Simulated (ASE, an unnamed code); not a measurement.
**1T-ZrS2 zigzag nanoribbon, bare edges, Se on S sites (68 atoms): support functions against a reference**

Aim: test how closely localised support functions follow the reference on 1T-ZrS2 zigzag nanoribbon, bare edges, Se on S sites (68 atoms), and at what cost. A setting counts as converged where the r.m.s. difference of forces stays under 1 % of the r.m.s. force.

Method: Kohn-Sham DFT, PBE, PAW (set soft_2, large core), plane waves, in the unnamed code.

## 1. The starting structure

The cell holds 68 atoms: 24 Zr, 38 S and 6 Se. Its edges and angles: a = 14.640 Å, b = 26.905 Å, c = 12.920 Å, α = 90.0°, β = 90.0°, γ = 90.0°. It derives from ZrS2 (1T-ZrS2) and ZrSe2. 1T-ZrS2 (a = 3.66 Å), rectangular cell with x along the zigzag direction; strip nominally 18 Å wide, 4 periods, 10 Å of vacuum, 6 of 44 S replaced by Se at random; not relaxed, displaced by a Gaussian of 0.02 Å. Vacuum lies along b and c. The structure repeats along a.

What the set-up can't give: Beside vacuum, support functions can miss their usual error bounds without a warning. The main run has no spin polarisation, so any moments at edges, vacancies or dangling bonds can't form in it. Sampling is at Γ alone, for a cell whose periodic width is 15 Å.

## 2. Plane-wave single point

The first run fixes the reference, at a cutoff of 420 eV.

input.yaml

```yaml
crystal:
  lattice:
    - [14.64, 0.0, 0.0]
    - [0.0, 26.90482, 0.0]
    - [0.0, 0.0, 12.92]
  atoms:
    - { symbol: Zr, position: [0.99922, 0.18592, 0.50084] }
    - { symbol: S, position: [0.00184, 0.26325, 0.61144] }
    - { symbol: Se, position: [0.1239, 0.22541, 0.38374] }
    - { symbol: Zr, position: [0.12535, 0.30436, 0.49847] }
    - { symbol: S, position: [0.12443, 0.3834, 0.61267] }
    - { symbol: S, position: [0.99927, 0.34441, 0.3841] }
    - { symbol: Zr, position: [0.9997, 0.42232, 0.49832] }
    - { symbol: S, position: [0.00233, 0.49978, 0.61362] }
    - { symbol: S, position: [0.12497, 0.46066, 0.38624] }
    - { symbol: Zr, position: [0.12476, 0.53972, 0.50099] }
    - { symbol: S, position: [0.12492, 0.61926, 0.61653] }
    - { symbol: S, position: [0.99927, 0.57863, 0.38663] }
    - { symbol: Zr, position: [0.99866, 0.65722, 0.50022] }
    - { symbol: S, position: [0.99965, 0.73509, 0.61367] }
    - { symbol: S, position: [0.12543, 0.69534, 0.38659] }
    - { symbol: Zr, position: [0.12764, 0.77538, 0.50042] }
    - { symbol: S, position: [0.9996, 0.8148, 0.38752] }
    - { symbol: Zr, position: [0.25126, 0.1857, 0.50093] }
    - { symbol: Se, position: [0.25134, 0.26517, 0.61309] }
    - { symbol: Se, position: [0.37682, 0.2263, 0.3875] }
    - { symbol: Zr, position: [0.37491, 0.30334, 0.50288] }
    - { symbol: S, position: [0.37505, 0.38231, 0.61243] }
    - { symbol: S, position: [0.25263, 0.34248, 0.3904] }
    - { symbol: Zr, position: [0.25425, 0.42018, 0.4998] }
    - { symbol: S, position: [0.25075, 0.50129, 0.61449] }
    - { symbol: S, position: [0.3741, 0.46072, 0.38585] }
    - { symbol: Zr, position: [0.37382, 0.53965, 0.49786] }
    - { symbol: S, position: [0.37767, 0.61747, 0.6122] }
    - { symbol: S, position: [0.24639, 0.57859, 0.38773] }
    - { symbol: Zr, position: [0.24998, 0.6579, 0.49967] }
    - { symbol: S, position: [0.24861, 0.73611, 0.61066] }
    - { symbol: S, position: [0.37343, 0.69802, 0.3865] }
    - { symbol: Zr, position: [0.37468, 0.77461, 0.50158] }
    - { symbol: S, position: [0.24965, 0.81391, 0.39009] }
    - { symbol: Zr, position: [0.49963, 0.1858, 0.50134] }
    - { symbol: Se, position: [0.50079, 0.26393, 0.61391] }
    - { symbol: S, position: [0.62435, 0.22542, 0.38819] }
    - { symbol: Zr, position: [0.62643, 0.30346, 0.50083] }
    - { symbol: S, position: [0.62434, 0.38197, 0.61373] }
    - { symbol: S, position: [0.50203, 0.34267, 0.38645] }
    - { symbol: Zr, position: [0.50116, 0.42248, 0.50134] }
    - { symbol: S, position: [0.50078, 0.49977, 0.61113] }
    - { symbol: S, position: [0.62616, 0.46002, 0.38655] }
    - { symbol: Zr, position: [0.62458, 0.53921, 0.49869] }
    - { symbol: S, position: [0.62561, 0.61697, 0.61382] }
    - { symbol: S, position: [0.49876, 0.57917, 0.38522] }
    - { symbol: Zr, position: [0.49866, 0.6569, 0.49714] }
    - { symbol: S, position: [0.50171, 0.73473, 0.6133] }
    - { symbol: S, position: [0.6262, 0.69642, 0.38756] }
    - { symbol: Zr, position: [0.62476, 0.7748, 0.49967] }
    - { symbol: S, position: [0.50024, 0.81476, 0.3866] }
    - { symbol: Zr, position: [0.74888, 0.18473, 0.50083] }
    - { symbol: S, position: [0.7511, 0.26469, 0.61225] }
    - { symbol: S, position: [0.87368, 0.22563, 0.388] }
    - { symbol: Zr, position: [0.87794, 0.30393, 0.5019] }
    - { symbol: S, position: [0.87413, 0.38192, 0.61176] }
    - { symbol: S, position: [0.75073, 0.34375, 0.38787] }
    - { symbol: Zr, position: [0.75281, 0.42117, 0.49896] }
    - { symbol: S, position: [0.74821, 0.49986, 0.61532] }
    - { symbol: Se, position: [0.87407, 0.46108, 0.38619] }
    - { symbol: Zr, position: [0.875, 0.53887, 0.50154] }
    - { symbol: S, position: [0.87471, 0.61824, 0.61138] }
    - { symbol: Se, position: [0.75272, 0.57786, 0.386] }
    - { symbol: Zr, position: [0.74884, 0.65753, 0.50096] }
    - { symbol: S, position: [0.75033, 0.73616, 0.61171] }
    - { symbol: S, position: [0.8748, 0.69607, 0.38801] }
    - { symbol: Zr, position: [0.87393, 0.7763, 0.50017] }
    - { symbol: S, position: [0.75074, 0.81382, 0.38512] }
kpoints:
  mp_grid: { grid: [1, 1, 1] }
hamiltonian:
  xc: pbe
  pseudopotentials: { kind: paw, core: large }
scf:
  occupations: { method: gaussian, width: 0.025 }
output:
  forces: true
  populations: true
  dos:
    method: { smearing: { sigma: 0.08 } }
    de: 0.1
    projected: { site_lists: { S: [S], Se: [Se], Zr: [Zr] } }
  eigenvalues: true
  write_density: true
  write_potential: true
  volumetric_format: npy
```

Launch:

```bash
> dft run input.yaml --threads 8 --pin off --max-ram 15872MiB --backend cpu --events-out ev --progress --plain --runs-dir out
```

Numbers of over 12 decimals in the logs are rounded to 6 here.

The program printed:

```text
Engine: dft, aarch64-unknown-linux-gnu
Pseudopotentials: kind: paw
Pseudopotential: Zr, paw, valence charge 12, recommended cutoff 420 eV (normal), Zr.paw
Pseudopotential: S, paw, valence charge 6, recommended cutoff 420 eV (normal), S.paw
Pseudopotential: Se, paw, valence charge 6, recommended cutoff 420 eV (normal), Se.paw#standard-large-core
[... 5 lines on functional and potentials left out ...]
Crystal: 68 atoms, lattice volume = 5089.014 Å³
Basis set: ecut = 420 eV, 99523 PW (Γ), exchange–correlation on 200×360×180 points (8 copies of the dense FFT grid, shifted against one another)
Bands: 344, of which v1, the nominal top of the filled ones, is band 276 counted from 1 (275 counted from 0)
Symmetry: 1 space group operations
Space group: P1 (ITA 1), of the structure as read, at distance tolerance 1.7e-4 Å
k-points: 1
[... 7 lines on functional and potentials left out ...]
Initial density: superposition of atomic densities (neutral atoms: chi_scale 0, normalization atom)
Initial wavefunctions: pseudopotential atomic-orbital guess
Functional: x = pbe(κ = 0.804, μ = 0.219515), c = pbe(β = 0.066725)
SCF iter   1: F=—  HF=-150274.447081 eV  |F-HF|=—  |Δ(HF+E_count)|=         —  Δρ=2.87e-2  dr2=2.02e2  ethr=3.10e-3  ⟨swp⟩=8.0  Hψ=1530  notcnv=0  defer=2
preconditioner: auto → Resta (q_TF=auto, 1.884 Å⁻¹)  ε∞=2.6  [insulator: Δε(μ)=0.193 eV  Ē_g=7.816 eV  σ=0.025 eV  W_gap=1.00  n_scr=562 (ndim 8)  ℏωp=9.9 eV  f_vac=0.610  D(μ)=0.00/eV (n_scr^D=0)  ε∞_Penn≈2.6  vacuum switching on, ρ_ref=4.4e-3 e/Å³]
SCF iter   2: F=—  HF=-150580.380589 eV  |F-HF|=—  |Δ(HF+E_count)|=    3.06e2  Δρ=9.68e-2  dr2=1.33e4  ethr=3.10e-3  ⟨swp⟩=23.0  Hψ=4032  notcnv=0  defer=62  recentre
preconditioner: auto → LDOS  [metal: Δε(μ)=0.016 eV  Ē_g=7.027 eV  σ=0.025 eV  W_gap=0.34  n_scr=562 (ndim 8)  ℏωp=9.7 eV  f_vac=0.608  D(μ)=98.12/eV (n_scr^D=556)  β→1.0]
SCF iter   3: F=—  HF=-150265.969742 eV  |F-HF|=—  |Δ(HF+E_count)|=    3.14e2  Δρ=2.47e-2  dr2=1.64e2  ethr=3.10e-3  ⟨swp⟩=13.0  Hψ=2291  notcnv=0  defer=55
SCF iter   4: F=—  HF=-150252.532157 eV  |F-HF|=—  |Δ(HF+E_count)|=    1.34e1  Δρ=1.71e-2  dr2=2.89e1  ethr=3.10e-3  ⟨swp⟩=8.0  Hψ=995  notcnv=0  defer=56
SCF iter   5: F=—  HF=-150246.927001 eV  |F-HF|=—  |Δ(HF+E_count)|=    5.61e0  Δρ=7.87e-3  dr2=1.66e1  ethr=3.10e-3  ⟨swp⟩=3.0  Hψ=574  notcnv=0  defer=63
SCF iter   6: F=—  HF=-150246.085100 eV  |F-HF|=—  |Δ(HF+E_count)|=   8.42e-1  Δρ=6.11e-3  dr2=1.25e1  ethr=3.01e-3  ⟨swp⟩=6.0  Hψ=475  notcnv=0  defer=60
SCF iter   7: F=—  HF=-150245.746509 eV  |F-HF|=—  |Δ(HF+E_count)|=   3.39e-1  Δρ=4.17e-3  dr2=3.54e0  ethr=2.27e-3  ⟨swp⟩=5.0  Hψ=419  notcnv=0  defer=56
SCF iter   8: F=—  HF=-150245.542483 eV  |F-HF|=—  |Δ(HF+E_count)|=   2.04e-1  Δρ=2.69e-3  dr2=2.22e0  ethr=6.41e-4  ⟨swp⟩=9.0  Hψ=461  notcnv=0  defer=58
SCF iter   9: F=—  HF=-150245.452061 eV  |F-HF|=—  |Δ(HF+E_count)|=   9.04e-2  Δρ=1.67e-3  dr2=1.29e0  ethr=4.02e-4  ⟨swp⟩=5.0  Hψ=475  notcnv=0  defer=57
SCF iter  10: F=—  HF=-150245.396958 eV  |F-HF|=—  |Δ(HF+E_count)|=   5.51e-2  Δρ=1.48e-3  dr2=1.04e0  ethr=2.33e-4  ⟨swp⟩=10.0  Hψ=482  notcnv=0  defer=57
[...]
SCF iter  13: F=—  HF=-150245.266032 eV  |F-HF|=—  |Δ(HF+E_count)|=   2.40e-3  Δρ=2.20e-4  dr2=1.33e-2  ethr=7.23e-6  ⟨swp⟩=3.0  Hψ=462  notcnv=0  defer=60
SCF iter  14: F=—  HF=-150245.265205 eV  |F-HF|=—  |Δ(HF+E_count)|=   8.28e-4  Δρ=1.34e-4  dr2=3.48e-3  ethr=2.41e-6  ⟨swp⟩=3.0  Hψ=454  notcnv=0  defer=60
SCF iter  15: F=—  HF=-150245.264890 eV  |F-HF|=—  |Δ(HF+E_count)|=   3.15e-4  Δρ=5.93e-5  dr2=4.32e-4  ethr=6.30e-7  ⟨swp⟩=4.0  Hψ=425  notcnv=0  defer=60
SCF iter  16: F=—  HF=-150245.264933 eV  |F-HF|=—  |Δ(HF+E_count)|=   4.32e-5  Δρ=2.86e-5  dr2=1.07e-4  ethr=7.82e-8  ⟨swp⟩=4.0  Hψ=481  notcnv=0  defer=60
SCF iter  17: F=—  HF=-150245.264941 eV  |F-HF|=—  |Δ(HF+E_count)|=   8.05e-6  Δρ=1.36e-5  dr2=2.03e-5  ethr=1.94e-8  ⟨swp⟩=3.0  Hψ=544  notcnv=0  defer=60
SCF iter  18: F=—  HF=-150245.264182 eV  |F-HF|=—  |Δ(HF+E_count)|=   7.59e-4  Δρ=6.69e-6  dr2=6.53e-6  ethr=3.67e-9  ⟨swp⟩=3.0  Hψ=466  notcnv=0  defer=60
SCF iter  19: F=—  HF=-150245.264184 eV  |F-HF|=—  |Δ(HF+E_count)|=   1.96e-6  Δρ=2.98e-6  dr2=1.68e-6  ethr=1.18e-9  ⟨swp⟩=3.0  Hψ=436  notcnv=0  defer=60
SCF iter  20: F=—  HF=-150245.264184 eV  |F-HF|=—  |Δ(HF+E_count)|=   3.20e-7  Δρ=1.54e-6  dr2=3.28e-7  ethr=3.05e-10  ⟨swp⟩=3.0  Hψ=490  notcnv=0  defer=60
SCF iter  21: F=—  HF=-150245.264184 eV  |F-HF|=—  |Δ(HF+E_count)|=   1.15e-7  Δρ=9.27e-7  dr2=1.21e-7  ethr=5.94e-11  ⟨swp⟩=4.0  Hψ=429  notcnv=0  defer=60
SCF iter  22: F=-150245.264184 eV  HF=-150245.264184 eV  |F-HF|=9.60e-10  |Δ(HF+E_count)|=   3.98e-8  Δρ=5.07e-7  dr2=3.11e-8  ethr=1.81e-11  ⟨swp⟩=33.0  Hψ=3772  notcnv=0
SCF 1 converged in 22 iterations: F = -150245.264184 eV  dr2 = 3.11e-8
  greatest PAW one-centre occupation: 0.996 electrons in one spin orbital (limit 2), on the Zr atom at site 17 (counted from 0), in its partial waves of l = 0
WARN: The output density's exchange-correlation potential varies sharply where the density is thin. Do not read a vacuum level from v_tot or v_xc, or from such a field of the output density. On a cell that repeats whose density bears no net charge and no dipole along the vacuum's axis use v_es (v_loc + v_h of the components); [...]
SCF converged after 22 iterations
Free energy (F): -150245.264184 eV
Harris-Foulkes:  -150245.264184 eV  (|F-HF|=9.60e-10)
Internal energy: -150245.261022 eV  (E = F + TS)
E sigma→0 (E₀):  -150245.262603 eV
Entropy (-TS):   -0.003162 eV (-0.046 meV/atom)
Fermi energy:    -0.648973 eV
--- Per-component energies (eV) ---
  E_band       = -8726.898062
  E_kinetic    = 12639.218918
  E_local      = -185205.911661  (includes V_loc(G=0)·N_el)
  E_nonlocal   = 3286.835707
  E_hartree    = 85549.011578
  E_xc         = -8717.480594
  E_vxc        = -8396.259999  (∫ρ·V_xc dr)
  E_paw        = -106920.415958  (= ΣΔE_a)
  E_vpaw       = -2148.797960  (= ΣTr[D̂ρ^β])
  E_aug_tail   = 0.000642  (compensation charges beyond the density's cutoff)
  E_ewald      = 49123.480346
  E_smearing   = -0.003162  (= −TS)
  E_closure    = -0.000000  (closes the sum)
  Σ components = -150245.264184   (vs F -150245.264184, Δ=0.00e0)
--- Forces (eV/Å), atoms counted from 1 ---
  atom   1  Zr    -0.55908066     1.81530134     0.28835279
  atom   2  S     -0.00490939    -1.28319518     0.26126274
  atom   3  Se     0.05345646    -1.22761255    -1.27162430
  atom   4  Zr    -0.65505550     1.71709125    -0.23252319
  atom   5  S      0.07790843    -0.37232607     0.08913374
  atom   6  S      0.04195362    -0.45191282     0.17728758
  atom   7  Zr     1.12368524    -0.36689759     0.60889752
  atom   8  S     -0.15810647    -0.02132362     0.05871440
  atom   9  S      0.06211880     0.08985223     0.09973826
  atom  10  Zr    -0.04335357    -0.15871039     0.17537626
  atom  11  S      0.10722434    -0.10182537    -0.34232411
  atom  12  S      0.07525925     0.07248904     0.10608911
  atom  13  Zr     0.14069184    -0.14467238     0.18925954
  atom  14  S      0.03383950     0.45719964     0.16808628
[...]
atom  67  Zr     0.34151533    -0.34584951    -2.40617396
  atom  68  S     -0.09910829    -0.41305621     1.62216957
  max |Σ_I F_I| component: 5.88e-5 eV/Å
--- Band table (eV) ---
  k-point 0: bands = ["-50.9553", "-50.8485", "-50.7197", "-50.7102", [... 328 levels ...], "1.5160", "1.5379", "1.5432", "1.5752", "1.5969", "1.6016", "1.6176", "1.6438", "1.6781", "1.7134", "1.7258", "1.7905"]
--- Löwdin populations: 68 sites ---
  site symbol       q [e]
     0     Zr     11.4697
     1      S      6.3221
     2     Se      6.2227
[...]
67      S      6.4184
  spilling = 0.005991 (of n_electrons = 552.000000)
```

Run time: 70 s. Hardware: 8 threads of Arm Neoverse V2, shared host; peak memory 5.2 GiB; 9 min of CPU time.

The column dr2 measures how far the density is from self-consistency, as an energy; F and HF (Harris–Foulkes) agree once it is small.

The program notes that potentials were chosen by core size and the exchange-correlation potential is rough where the density is thin.

Numbers from this run:

```yaml
free_energy: -150245.2642 eV
free_energy_per_atom: -2209.4892 eV/atom
scf_cycles: 22
r_m_s_force_component: 0.7496 eV/Å
longest_force: 2.755 eV/Å
fermi_energy: -0.649 eV
spacing_of_highest_filled_and_lowest_empty_level: 0.0746 eV
spilling_of_the_projection: 0.005991
```

Neighbours are counted within 3.02 Å (S-Zr), 3.02 Å (Zr-Se).

Length of the force by element and coordination:

```csv
element,coordination,atoms,mean length of the force (eV/Å),spread,least,most
S,all,38,0.62,0.493,0.117,1.81
S,2,4,1.64,0.168,1.36,1.81
S,3,34,0.500,0.363,0.117,1.67
Se,all,6,2.22,0.342,1.77,2.75
Zr,all,24,1.37,0.808,0.240,2.60
Zr,3,4,1.66,0.598,1.02,2.51
Zr,5,4,2.47,0.0681,2.42,2.59
Zr,6,16,1.02,0.662,0.240,2.60
```

Löwdin charges by element and coordination (they lack the spilled electrons, 0.049 e an atom on average):

```csv
element,coordination,atoms,mean charge (e),spread,least,most
S,all,38,-0.348,0.0444,-0.440,-0.267
S,2,4,-0.421,0.0167,-0.438,-0.395
S,3,34,-0.340,0.0385,-0.440,-0.267
Se,all,6,-0.228,0.023,-0.254,-0.181
Zr,all,24,0.746,0.117,0.488,0.881
Zr,3,4,0.518,0.028,0.488,0.558
Zr,5,4,0.877,0.0027,0.874,0.881
Zr,6,16,0.770,0.0478,0.640,0.812
```

Density of states as counts of states in windows of 0.5 eV (from the Fermi level), total and the larger projections:

```csv
from (eV),to (eV),total,S p,Zr d,Se p
-10,-5.5,0.0,0.0,0.0,0.0
-5.5,-5,8.7,4.0,2.1,1.4
-5,-4.5,25.0,12.6,5.7,4.0
-4.5,-4,39.8,23.8,9.4,3.8
-4,-3.5,38.3,22.0,9.4,4.8
-3.5,-3,55.6,34.1,14.2,4.6
-3,-2.5,23.4,15.2,4.9,2.0
-2.5,-2,32.5,25.2,3.3,2.9
-2,-1.5,25.4,20.6,2.2,1.8
-1.5,-1,13.7,11.8,0.9,0.6
-1,-0.5,1.6,1.4,0.1,0.0
-0.5,0,10.8,0.8,7.5,0.4
0,0.5,19.8,2.5,14.6,0.5
0.5,1,28.0,3.4,21.1,0.8
1,1.5,23.9,3.7,17.4,0.8
1.5,2,32.0,5.9,23.1,0.9
```

The curve was stored every 0.100 eV, coarse against its broadening of 0.08 eV, so these counts are rough.

Between -26 and -10 eV lie 88 more states.

The stored curve holds about 363 of the 552 electrons; the rest, give or take the few that broadening carries across the Fermi level, lie in deeper levels below its range.

The levels nearest the highest filled one (over half full), pooled over k-points and spins:

```csv
level less the highest filled one (eV),occupation
-1.16,2
-0.874,2
-0.237,2
-0.230,2
-0.115,2
0,1.96
0.0746,0.034
0.0924,0.002
0.111,0
0.131,0
0.215,0
0.234,0
```

Electrostatic potential energy in the ab plane at fractional z = 0.384, with atoms of Se and S within 0.2 Å of it. With pseudopotentials it is smooth inside the atoms' cores, unlike the true potential.

Ten even steps from '0' (-40 eV) to '9' (5 eV), each cell a mean:
```
99999999999999999999999999999999999999999
99999999999999999999999999999999999999999
99999999999999999999999999999999999999999
67899999876789999997668999999866799999986
11589998411148999961113799997211269999831
89999899988899989999889998899988999989998
99975457999997444699999864468999986445899
99841215899985222489998722237899973122689
89999999988899999998889999999988999999998
34799998633369999973335899997422369999853
33689998533368888863335888887311268899853
99998889999999888999999998899999998888999
99852225899985222489999732237999972001689
88864447898887444689888854458888875334788
78999999988899999998888999999888899999988
11589998511148999961112799997211269999731
57888888865678989986557898898755789889876
99986678999998766899999987789999998778999
99710003899984000178998611027999972011689
88886678888888766888888887788888888778888
89999999998899999999889999999988999999998
99999999999999999999999999999999999999999
99999999999999999999999999999999999999999
99999999999999999999999999999999999999999
```
Columns run along a (14.6 Å; values clipped at the 3rd and 97th percentile), rows up along b (26.9 Å). Atoms in or near the plane, at fractional coordinates: Se at (0.12, 0.23), S at (0.00, 0.34), S at (0.12, 0.46), S at (0.00, 0.58), S at (0.13, 0.70), S at (0.00, 0.81), Se at (0.38, 0.23), S at (0.25, 0.34), S at (0.37, 0.46), S at (0.25, 0.58), S at (0.37, 0.70), S at (0.25, 0.81), S at (0.62, 0.23), S at (0.50, 0.34) and more.

Valence density in the ab plane at fractional z = 0.384, with atoms of Se and S within 0.2 Å of it. It is the smooth field of the valence electrons, not physical close to the nuclei.

Ten even steps from '0' (0.0 e/Å³) to '9' (1.0 e/Å³), each cell a mean:
```
00000000000000000000000000000000000000000
00000000000000000000000000000000000000000
00000000000000000000000000000000000000000
54210001245421000124553100001355420000135
69731013896983101279689510125977962101498
32111011223221111112322111111233211111122
00246664100014677520001357752100125666310
01388697310137968731012597795200258769621
11111111111111111111111111111111111111111
77420012677752000257776310013655641001367
68521013786862101258677310124654652101377
10111211111011121110100111111111111221111
01378686210126868731002587784100146546520
01257674210125767521001467763101135555421
32100000123211000012322100001233210000123
69721013796884100269679510025977962001498
55311011356542101135664210012455421001245
00124432100012344310000134431000013443100
11475366311136634742112697895211259779621
01123432100012333211001234431100113443210
00000000000000000000000000000000000000000
00000000000000000000000000000000000000000
00000000000000000000000000000000000000000
00000000000000000000000000000000000000000
```
Columns run along a (14.6 Å), rows up along b (26.9 Å). Atoms in or near the plane, at fractional coordinates: Se at (0.12, 0.23), S at (0.00, 0.34), S at (0.12, 0.46), S at (0.00, 0.58), S at (0.13, 0.70), S at (0.00, 0.81), Se at (0.38, 0.23), S at (0.25, 0.34), S at (0.37, 0.46), S at (0.25, 0.58), S at (0.37, 0.70), S at (0.25, 0.81), S at (0.62, 0.23), S at (0.50, 0.34) and more.

Mean Löwdin charges: S -0.35, Se -0.23, Zr +0.75 e (they miss 0.60 % of the electrons, so they add up to more than the cell's charge). Within 0.4 eV of the Fermi level the largest share is Zr d (76 % of the projected weight).

(Part 1 of 2 ends here.)

[Logs are printed without paths, hosts, clocks, repeated set-up lines and the standing remarks that a program may print on its own settings, such as how far it seeks lower states.]

[Hosts, paths, dates, database ids (printed as entryN), source tags and the programs' standing remarks are cut or masked in the printed files.]
